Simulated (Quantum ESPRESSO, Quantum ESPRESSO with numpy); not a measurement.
# Strain and the band edges of MgHgSe2 (invented, CuAu-ordered zincblende type), part 2 of 2

Wanted: volume and shear deformation potentials of MgHgSe2 (invented, CuAu-ordered zincblende type), with elastic constants from the same runs. The cell was relaxed beforehand at this level; its volume lies 11.9 % over that of the starting entry.

Quantum ESPRESSO 7.5; DFT PBE, scalar-relativistic, plane waves, GBRV ultrasoft pseudopotentials.

So far. Step 2 (Ground state): At this level the gap is 0.53 eV on the k-mesh of the self-consistent run, which can miss the band edges. Step 3 (Effective masses): The refined gap is 0.529 eV, within a few meV of the value on the ground-state mesh. Spin–orbit coupling is left out, and with these heavy atoms it can move the edges and change the masses.

## (9) Strained cell: along x, +1 %

bands.in reads:

```
&CONTROL
  verbosity = 'high'
  calculation   = 'bands'
  prefix        = 'x'
  outdir        = './tmp'
  pseudo_dir    = './pseudo'
/
&SYSTEM
  nbnd = 25
  ibrav       = 0
  nat         = 4
  ntyp        = 3
  ecutwfc     = 45.0
  ecutrho     = 270.0
  occupations = 'fixed'
/
&ELECTRONS
  diago_full_acc = .true.
  diago_thr_init = 1.0d-9
  conv_thr         = 1.0d-10
  mixing_beta      = 0.7
  electron_maxstep = 100
/
ATOMIC_SPECIES
 Mg     24.3050  Mg.upf
 Hg    200.5920  Hg.upf
 Se     78.9710  Se.upf
CELL_PARAMETERS angstrom
     4.404388620    0.000000000    0.000000000
     0.000000000    4.360780812    0.000000000
     0.000000000    0.000000000    6.046310794
ATOMIC_POSITIONS crystal
 Mg     0.000000000   0.000000000  -0.000992381
 Hg     0.500000000   0.500000000   0.498951623
 Se     0.000000000   0.500000000   0.235794788
 Se     0.500000000   0.000000000   0.766245970
K_POINTS crystal
 2
   0.000000000  0.000000000  0.000000000 1
   0.000000000  0.000000000  0.000000000 1
```

Started as:

```
$ OMP_NUM_THREADS=1 mpirun -n 4 pw.x -nk 4 -in bands.in > bands.out
```

The program printed:

```text
[banner, memory and clock lines left out]
Program PWSCF v.7.5

     Atomic positions and unit cell read from directory:
     ./tmp/x.save/

     Message from routine setup:
     using ibrav=0 with symmetry is DISCOURAGED, use correct ibrav instead

     Message from routine divide_et_impera:
     suboptimal parallelization: some nodes have no k-points

     G-vector sticks info

     bravais-lattice index     =            0
     lattice parameter (alat)  =       8.3231  a.u.
     unit-cell volume          =     783.6767 (a.u.)^3
     number of atoms/cell      =            4
[...]
End of band structure calculation

          k = 0.0000 0.0000 0.0000 (  3985 PWs)   bands (ev):

   -71.0199 -37.7965 -37.7850 -37.7844  -8.2031  -7.5851  -2.0038  -1.9988
    -1.8112  -1.7698  -1.5490   0.1705   2.2764   2.3497   3.8788   4.0267
     4.0661   4.5566   7.5359   7.8670  10.2197  10.2965  10.3250  13.0326
    14.0172

          k = 0.0000 0.0000 0.0000 (  3985 PWs)   bands (ev):

   -71.0199 -37.7965 -37.7850 -37.7844  -8.2031  -7.5851  -2.0038  -1.9988
    -1.8112  -1.7698  -1.5490   0.1705   2.2764   2.3497   3.8788   4.0267
     4.0661   4.5566   7.5359   7.8670  10.2197  10.2965  10.3250  13.0326
    14.0172

     XML data file, pseudopotentials, collected wavefunctions
```

Run time: 4.5 s. Hardware: 4 MPI ranks of Intel Xeon Platinum 8488C (Sapphire Rapids), shared host; peak memory 0.15 GiB; 17 s of CPU time.

From the highest filled level of the list; bands 1 to 17 are filled. Levels at the listed points:

| k1 | k2 | k3 | band 15 (eV) | band 16 (eV) | band 17 (eV) | band 18 (eV) | band 19 (eV) | band 20 (eV) |
| --- | --- | --- | --- | --- | --- | --- | --- | --- |
| 0 | 0 | 0 | -0.1873 | -0.0395 | 0 | 0.4904 | 3.47 | 3.801 |
| 0 | 0 | 0 | -0.1873 | -0.0395 | 0 | 0.4904 | 3.47 | 3.801 |

## (10) Ground state of the strained cell: along x, -1 %

The same strain reversed: the difference of the two runs gives the linear term.

The cell differs from the one that the last finished run ended in (a 4.404 → 4.317 Å).

relax.in reads:

```
&CONTROL
  calculation   = 'relax'
  prefix        = 'x'
  outdir        = './tmp'
  pseudo_dir    = './pseudo'
  tprnfor       = .true.
  tstress       = .true.
  forc_conv_thr = 1.5d-04
  etot_conv_thr = 1.0d-06
  nstep         = 40
/
&SYSTEM
  ibrav       = 0
  nat         = 4
  ntyp        = 3
  ecutwfc     = 45.0
  ecutrho     = 270.0
  occupations = 'fixed'
  nbnd        = 19
/
&ELECTRONS
  conv_thr         = 1.0d-10
  mixing_beta      = 0.7
  electron_maxstep = 100
/
&IONS
/
ATOMIC_SPECIES
 Mg     24.3050  Mg.upf
 Hg    200.5920  Hg.upf
 Se     78.9710  Se.upf
CELL_PARAMETERS angstrom
     4.317173004    0.000000000    0.000000000
     0.000000000    4.360780812    0.000000000
     0.000000000    0.000000000    6.046310794
ATOMIC_POSITIONS crystal
 Mg     0.000000000   0.000000000   0.000000000
 Hg     0.500000000   0.500000000   0.500000000
 Se     0.000000000   0.500000000   0.234718201
 Se     0.500000000   0.000000000   0.765281799
K_POINTS automatic
 6 6 4 0 0 0
```

Started as:

```
$ OMP_NUM_THREADS=1 mpirun -n 4 pw.x -nk 4 -in relax.in > relax.out
```

The program printed:

```text
[banner, memory and clock lines left out]
Program PWSCF v.7.5

     Message from routine setup:
     using ibrav=0 with symmetry is DISCOURAGED, use correct ibrav instead

     G-vector sticks info

     bravais-lattice index     =            0
     lattice parameter (alat)  =       8.1583  a.u.
     unit-cell volume          =     768.1584 (a.u.)^3
     number of atoms/cell      =            4
     number of atomic types    =            3
     number of electrons       =        34.00
[...]
bfgs converged in   6 scf cycles and   5 bfgs steps
     (criteria: energy <  1.0E-06 Ry, force <  1.5E-04 Ry/Bohr)

     End of BFGS Geometry Optimization

     Final energy             =    -320.5159134617 Ry

     File ./tmp/x.bfgs deleted, as requested
Begin final coordinates

ATOMIC_POSITIONS (crystal)
[...]
Se               0.0000000000        0.5000000000        0.2335555707
Se               0.5000000000        0.0000000000        0.7642619125
End final coordinates

     XML data file, charge density, pseudopotentials, collected wavefunctions
[key lines of the parts left out:]
!    total energy              =    -320.51591346 Ry
convergence has been achieved in   7 iterations
```

Wall time 2.1 min (4 MPI ranks); peak memory 0.16 GiB.

The steps of the relaxation:

| step | energy less that of the first step (eV) | largest force (eV/Å) |
| --- | --- | --- |
| 1 | 0.0000 | 0.0525 |
| 2 | -0.0002 | 0.0444 |
| 3 | -0.0004 | 0.0355 |
| 4 | -0.0005 | 0.0229 |
| 5 | -0.0006 | 0.0051 |
| 6 | -0.0007 | 0.0028 |

The relaxed structure:

```
CELL_PARAMETERS angstrom
4.31717 0.00000 0.00000
0.00000 4.36078 0.00000
0.00000 0.00000 6.04631
ATOMIC_POSITIONS crystal
Mg 0.00000 0.00000 0.00104
Hg 0.50000 0.50000 0.50114
Se 0.00000 0.50000 0.23356
Se 0.50000 0.00000 0.76426
```

First to last step the energy falls by 0.001 eV; the largest move, 0.007 Å, is that of Se3.

## (11) Strained cell: along x, -1 %

bands.in: that of step 9 with these lines changed.

```diff
@@ -28,3 +28,3 @@
 CELL_PARAMETERS angstrom
-     4.404388620    0.000000000    0.000000000
+     4.317173004    0.000000000    0.000000000
      0.000000000    4.360780812    0.000000000
@@ -32,6 +32,6 @@
 ATOMIC_POSITIONS crystal
- Mg     0.000000000   0.000000000  -0.000992381
- Hg     0.500000000   0.500000000   0.498951623
- Se     0.000000000   0.500000000   0.235794788
- Se     0.500000000   0.000000000   0.766245970
+ Mg     0.000000000   0.000000000   0.001044026
+ Hg     0.500000000   0.500000000   0.501138491
+ Se     0.000000000   0.500000000   0.233555571
+ Se     0.500000000   0.000000000   0.764261912
 K_POINTS crystal
```

Started as:

```
$ OMP_NUM_THREADS=1 mpirun -n 4 pw.x -nk 4 -in bands.in > bands.out
```

The program printed:

```text
[banner, memory and clock lines left out]
Program PWSCF v.7.5

     Atomic positions and unit cell read from directory:
     ./tmp/x.save/

     Message from routine setup:
     using ibrav=0 with symmetry is DISCOURAGED, use correct ibrav instead

     Message from routine divide_et_impera:
     suboptimal parallelization: some nodes have no k-points

     G-vector sticks info

     bravais-lattice index     =            0
     lattice parameter (alat)  =       8.1583  a.u.
     unit-cell volume          =     768.1584 (a.u.)^3
     number of atoms/cell      =            4
[...]
End of band structure calculation

          k = 0.0000 0.0000 0.0000 (  3913 PWs)   bands (ev):

   -70.7713 -37.5477 -37.5383 -37.5375  -8.0865  -7.4420  -1.8641  -1.8560
    -1.6688  -1.6251  -1.3844   0.2768   2.4533   2.5303   4.0573   4.2444
     4.2866   4.8122   7.7471   8.1489  10.4413  10.5218  10.5510  13.2953
    14.3256

          k = 0.0000 0.0000 0.0000 (  3913 PWs)   bands (ev):

   -70.7713 -37.5477 -37.5383 -37.5375  -8.0865  -7.4420  -1.8641  -1.8560
    -1.6688  -1.6251  -1.3844   0.2768   2.4533   2.5303   4.0573   4.2444
     4.2866   4.8122   7.7471   8.1489  10.4413  10.5218  10.5510  13.2953
    14.3256

     XML data file, pseudopotentials, collected wavefunctions
```

The job ended after 5.3 s (4 MPI ranks; peak memory 0.15 GiB).

From the highest filled level of the list; bands 1 to 17 are filled. Levels at the listed points:

| k1 | k2 | k3 | band 15 (eV) | band 16 (eV) | band 17 (eV) | band 18 (eV) | band 19 (eV) | band 20 (eV) |
| --- | --- | --- | --- | --- | --- | --- | --- | --- |
| 0 | 0 | 0 | -0.2294 | -0.0423 | 0 | 0.5255 | 3.46 | 3.862 |
| 0 | 0 | 0 | -0.2294 | -0.0423 | 0 | 0.5255 | 3.46 | 3.862 |

## (12) Ground state of the strained cell: along z, +1 %

A stretch along z gives the potentials and stresses for that axis.

The cell differs from the one that the last finished run ended in (a 4.317 → 4.361 Å, c 6.046 → 6.107 Å).

relax.in: that of step 10 with these lines changed.

```diff
@@ -32,5 +32,5 @@
 CELL_PARAMETERS angstrom
-     4.317173004    0.000000000    0.000000000
+     4.360780812    0.000000000    0.000000000
      0.000000000    4.360780812    0.000000000
-     0.000000000    0.000000000    6.046310794
+     0.000000000    0.000000000    6.106773902
 ATOMIC_POSITIONS crystal
```

Started as:

```
$ OMP_NUM_THREADS=1 mpirun -n 4 pw.x -nk 4 -in relax.in > relax.out
```

The program printed:

```text
[banner, memory and clock lines left out]
Program PWSCF v.7.5

     Message from routine setup:
     using ibrav=0 with symmetry is DISCOURAGED, use correct ibrav instead

     G-vector sticks info

     bravais-lattice index     =            0
     lattice parameter (alat)  =       8.2407  a.u.
     unit-cell volume          =     783.6767 (a.u.)^3
     number of atoms/cell      =            4
     number of atomic types    =            3
     number of electrons       =        34.00
[...]
bfgs converged in   5 scf cycles and   4 bfgs steps
     (criteria: energy <  1.0E-06 Ry, force <  1.5E-04 Ry/Bohr)

     End of BFGS Geometry Optimization

     Final energy             =    -320.5159793604 Ry

     File ./tmp/x.bfgs deleted, as requested
Begin final coordinates

ATOMIC_POSITIONS (crystal)
[...]
Se               0.0000000000        0.5000000000        0.2350435825
Se               0.5000000000        0.0000000000        0.7649564175
End final coordinates

     XML data file, charge density, pseudopotentials, collected wavefunctions
[key lines of the parts left out:]
!    total energy              =    -320.51597936 Ry
convergence has been achieved in   7 iterations
```

Wall time 76 s (4 MPI ranks); peak memory 0.15 GiB; 5 min of CPU time.

## (13) Strained cell: along z, +1 %

bands.in: that of step 11 with these lines changed.

```diff
@@ -28,10 +28,10 @@
 CELL_PARAMETERS angstrom
-     4.317173004    0.000000000    0.000000000
+     4.360780812    0.000000000    0.000000000
      0.000000000    4.360780812    0.000000000
-     0.000000000    0.000000000    6.046310794
+     0.000000000    0.000000000    6.106773902
 ATOMIC_POSITIONS crystal
- Mg     0.000000000   0.000000000   0.001044026
- Hg     0.500000000   0.500000000   0.501138491
- Se     0.000000000   0.500000000   0.233555571
- Se     0.500000000   0.000000000   0.764261912
+ Mg     0.000000000   0.000000000   0.000000000
+ Hg     0.500000000   0.500000000   0.500000000
+ Se     0.000000000   0.500000000   0.235043582
+ Se     0.500000000   0.000000000   0.764956418
 K_POINTS crystal
```

Started as:

```
$ OMP_NUM_THREADS=1 mpirun -n 4 pw.x -nk 4 -in bands.in > bands.out
```

The program printed:

```text
[banner, memory and clock lines left out]
Program PWSCF v.7.5

     Atomic positions and unit cell read from directory:
     ./tmp/x.save/

     Message from routine setup:
     using ibrav=0 with symmetry is DISCOURAGED, use correct ibrav instead

     Message from routine divide_et_impera:
     suboptimal parallelization: some nodes have no k-points

     G-vector sticks info

     bravais-lattice index     =            0
     lattice parameter (alat)  =       8.2407  a.u.
     unit-cell volume          =     783.6767 (a.u.)^3
     number of atoms/cell      =            4
[...]
End of band structure calculation

          k = 0.0000 0.0000 0.0000 (  3985 PWs)   bands (ev):

   -71.0146 -37.7892 -37.7804 -37.7804  -8.2044  -7.5938  -2.0008  -2.0008
    -1.8124  -1.7808  -1.5467   0.1223   2.3506   2.3506   3.8550   4.0569
     4.0569   4.5588   7.5655   7.9258  10.2698  10.2698  10.2917  12.9624
    14.0611

          k = 0.0000 0.0000 0.0000 (  3985 PWs)   bands (ev):

   -71.0146 -37.7892 -37.7804 -37.7804  -8.2044  -7.5938  -2.0008  -2.0008
    -1.8124  -1.7808  -1.5467   0.1223   2.3506   2.3506   3.8550   4.0569
     4.0569   4.5588   7.5655   7.9258  10.2698  10.2698  10.2917  12.9624
    14.0611

     XML data file, pseudopotentials, collected wavefunctions
```

Run time: 4.1 s. Hardware: 4 MPI ranks; peak memory 0.15 GiB; 15 s of CPU time.

From the highest filled level of the list; bands 1 to 17 are filled. Levels at the listed points:

| k1 | k2 | k3 | band 15 (eV) | band 16 (eV) | band 17 (eV) | band 18 (eV) | band 19 (eV) | band 20 (eV) |
| --- | --- | --- | --- | --- | --- | --- | --- | --- |
| 0 | 0 | 0 | -0.2019 | 0 | 0 | 0.5019 | 3.509 | 3.869 |
| 0 | 0 | 0 | -0.2019 | 0 | 0 | 0.5019 | 3.509 | 3.869 |

## (14) Ground state of the strained cell: along z, -1 %

The same strain reversed: the difference of the two runs gives the linear term.

The cell differs from the one that the last finished run ended in (c 6.107 → 5.986 Å).

relax.in: that of step 12 with these lines changed.

```diff
@@ -34,3 +34,3 @@
      0.000000000    4.360780812    0.000000000
-     0.000000000    0.000000000    6.106773902
+     0.000000000    0.000000000    5.985847686
 ATOMIC_POSITIONS crystal
```

Started as:

```
$ OMP_NUM_THREADS=1 mpirun -n 4 pw.x -nk 4 -in relax.in > relax.out
```

The program printed:

```text
[banner, memory and clock lines left out]
Program PWSCF v.7.5

     Message from routine setup:
     using ibrav=0 with symmetry is DISCOURAGED, use correct ibrav instead

     G-vector sticks info

     bravais-lattice index     =            0
     lattice parameter (alat)  =       8.2407  a.u.
     unit-cell volume          =     768.1584 (a.u.)^3
     number of atoms/cell      =            4
     number of atomic types    =            3
     number of electrons       =        34.00
[...]
bfgs converged in   5 scf cycles and   4 bfgs steps
     (criteria: energy <  1.0E-06 Ry, force <  1.5E-04 Ry/Bohr)

     End of BFGS Geometry Optimization

     Final energy             =    -320.5159615265 Ry

     File ./tmp/x.bfgs deleted, as requested
Begin final coordinates

ATOMIC_POSITIONS (crystal)
[...]
Se               0.0000000000        0.5000000000        0.2343446594
Se               0.5000000000        0.0000000000        0.7656553406
End final coordinates

     XML data file, charge density, pseudopotentials, collected wavefunctions
[key lines of the parts left out:]
!    total energy              =    -320.51596153 Ry
convergence has been achieved in   7 iterations
```

Wall time 69 s (4 MPI ranks); peak memory 0.15 GiB; 4.6 min of CPU time.

## (15) Strained cell: along z, -1 %

bands.in: that of step 13 with these lines changed.

```diff
@@ -30,3 +30,3 @@
      0.000000000    4.360780812    0.000000000
-     0.000000000    0.000000000    6.106773902
+     0.000000000    0.000000000    5.985847686
 ATOMIC_POSITIONS crystal
@@ -34,4 +34,4 @@
  Hg     0.500000000   0.500000000   0.500000000
- Se     0.000000000   0.500000000   0.235043582
- Se     0.500000000   0.000000000   0.764956418
+ Se     0.000000000   0.500000000   0.234344659
+ Se     0.500000000   0.000000000   0.765655341
 K_POINTS crystal
```

Started as:

```
$ OMP_NUM_THREADS=1 mpirun -n 4 pw.x -nk 4 -in bands.in > bands.out
```

The program printed:

```text
[banner, memory and clock lines left out]
Program PWSCF v.7.5

     Atomic positions and unit cell read from directory:
     ./tmp/x.save/

     Message from routine setup:
     using ibrav=0 with symmetry is DISCOURAGED, use correct ibrav instead

     Message from routine divide_et_impera:
     suboptimal parallelization: some nodes have no k-points

     G-vector sticks info

     bravais-lattice index     =            0
     lattice parameter (alat)  =       8.2407  a.u.
     unit-cell volume          =     768.1584 (a.u.)^3
     number of atoms/cell      =            4
[...]
End of band structure calculation

          k = 0.0000 0.0000 0.0000 (  3905 PWs)   bands (ev):

   -70.7763 -37.5546 -37.5419 -37.5419  -8.0855  -7.4330  -1.8608  -1.8608
    -1.6669  -1.6139  -1.3870   0.3265   2.4524   2.4524   4.0814   4.2544
     4.2544   4.8109   7.7401   8.0653  10.4980  10.4980  10.5261  13.3650
    14.2203

          k = 0.0000 0.0000 0.0000 (  3905 PWs)   bands (ev):

   -70.7763 -37.5546 -37.5419 -37.5419  -8.0855  -7.4330  -1.8608  -1.8608
    -1.6669  -1.6139  -1.3870   0.3265   2.4524   2.4524   4.0814   4.2544
     4.2544   4.8109   7.7401   8.0653  10.4980  10.4980  10.5261  13.3650
    14.2203

     XML data file, pseudopotentials, collected wavefunctions
```

Wall time 4.3 s (4 MPI ranks); peak memory 0.15 GiB; 16 s of CPU time.

From the highest filled level of the list; bands 1 to 17 are filled. Levels at the listed points:

| k1 | k2 | k3 | band 15 (eV) | band 16 (eV) | band 17 (eV) | band 18 (eV) | band 19 (eV) | band 20 (eV) |
| --- | --- | --- | --- | --- | --- | --- | --- | --- |
| 0 | 0 | 0 | -0.173 | 0 | 0 | 0.5565 | 3.486 | 3.811 |
| 0 | 0 | 0 | -0.173 | 0 | 0 | 0.5565 | 3.486 | 3.811 |

## (16) Deformation potentials

Levels of different cells share no zero. Differences between bands need none; single edges are taken against the potential at the nuclei and a deep semicore band.

This step: DFT PBE, scalar-relativistic, plane waves, GBRV ultrasoft pseudopotentials (Quantum ESPRESSO with numpy post-processing).

This step gave:

```
modulus for uniform scaling (Voigt)     : 43.7 GPa
conduction volume potential             : -0.473 eV, from the deepest semicore band
valence volume potential                : 1.658 eV, from the deepest semicore band
longitudinal constants                  : 69.5, 69.5, 51.6 GPa, along x, y and z of the run's Cartesian frame, ions relaxed
effective acoustic potentials           : 0.55, 2.29 eV, electrons and holes, as the scattering model takes them: the volume part, with a shear part where a uniaxial potential or b and d were obtained; below cubic symmetry the r.m.s. over the strain directions that were run, each counted once
bulk modulus                            : 43.5 GPa
volume deformation potential of the gap : -2.131 eV, dE_gap/dlnV
pressure coefficient of the gap         : 50.8 meV/GPa
```

Central differences at +-0.01; hydro per unit volume strain; mean over a degenerate set; potential at the nuclei: smooth potential under a Gaussian of 0.2 Å, mean over atoms; neither reference gives absolute potentials. Deformation, by row:

| strain | band | point | kx (Å⁻¹) | ky (Å⁻¹) | kz (Å⁻¹) | dE/d(strain), from the electrostatic potential at the nuclei (eV) | the same from the deepest semicore band (eV) | lowest branch less the mean (eV) | highest branch less the mean (eV) |
| --- | --- | --- | --- | --- | --- | --- | --- | --- | --- |
| hydro | conduction | Γ | 0 | 0 | 0 | -2.594 | -0.473 | - | - |
| hydro | valence | Γ | 0 | 0 | 0 | -0.463 | 1.658 | 0 | 0 |
| xx | conduction | Γ | 0 | 0 | 0 | -2.608 | -0.35 | - | - |
| xx | valence | Γ | 0 | 0 | 0 | -0.783 | 1.475 | -2.043 | 2.043 |
| zz | conduction | Γ | 0 | 0 | 0 | -2.549 | -0.693 | - | - |
| zz | valence | Γ | 0 | 0 | 0 | 0.181 | 2.037 | 0 | 0 |

One per cent more volume, by uniform scaling, moves the gap of 0.53 eV by -21 meV.

## (17) Summary of results

| Item | Value |
| --- | --- |
| modulus for uniform scaling (Voigt) | 43.7 GPa |
| conduction volume potential | -0.473 eV, from the deepest semicore band |
| valence volume potential | 1.658 eV, from the deepest semicore band |
| longitudinal constants | 69.5, 69.5, 51.6 GPa, along x, y and z of the run's Cartesian frame, ions relaxed |
| effective acoustic potentials | 0.55, 2.29 eV, electrons and holes, as the scattering model takes them: the volume part, with a shear part where a uniaxial potential or b and d were obtained; below cubic symmetry the r.m.s. over the strain directions that were run, each counted once |
| bulk modulus | 43.5 GPa |
| volume deformation potential of the gap | -2.131 eV, dE_gap/dlnV |
| pressure coefficient of the gap | 50.8 meV/GPa |

The gap changes by -2.13 eV per unit of uniform volume strain, and by 51 meV per GPa of hydrostatic pressure. Uniform shrinking of the cell opens the gap. Differences between bands need no reference. Shifts of a single edge depend on the reference, and neither one used here is absolute. Spin–orbit coupling is left out, which can shift and split bands of the heavier elements. The structure was built on a prototype and is not known to exist; its stability against other structures was not tested.

[Launcher and loader lines and one remark on files are left out of these logs.]

[Logs are printed without paths, hosts, clocks, repeated set-up lines and the standing remarks that a program may print on its own settings, such as how far it seeks lower states.]

[Hosts, paths, dates, database ids (printed as entryN), source tags and the programs' standing remarks are cut or masked in the printed files.]
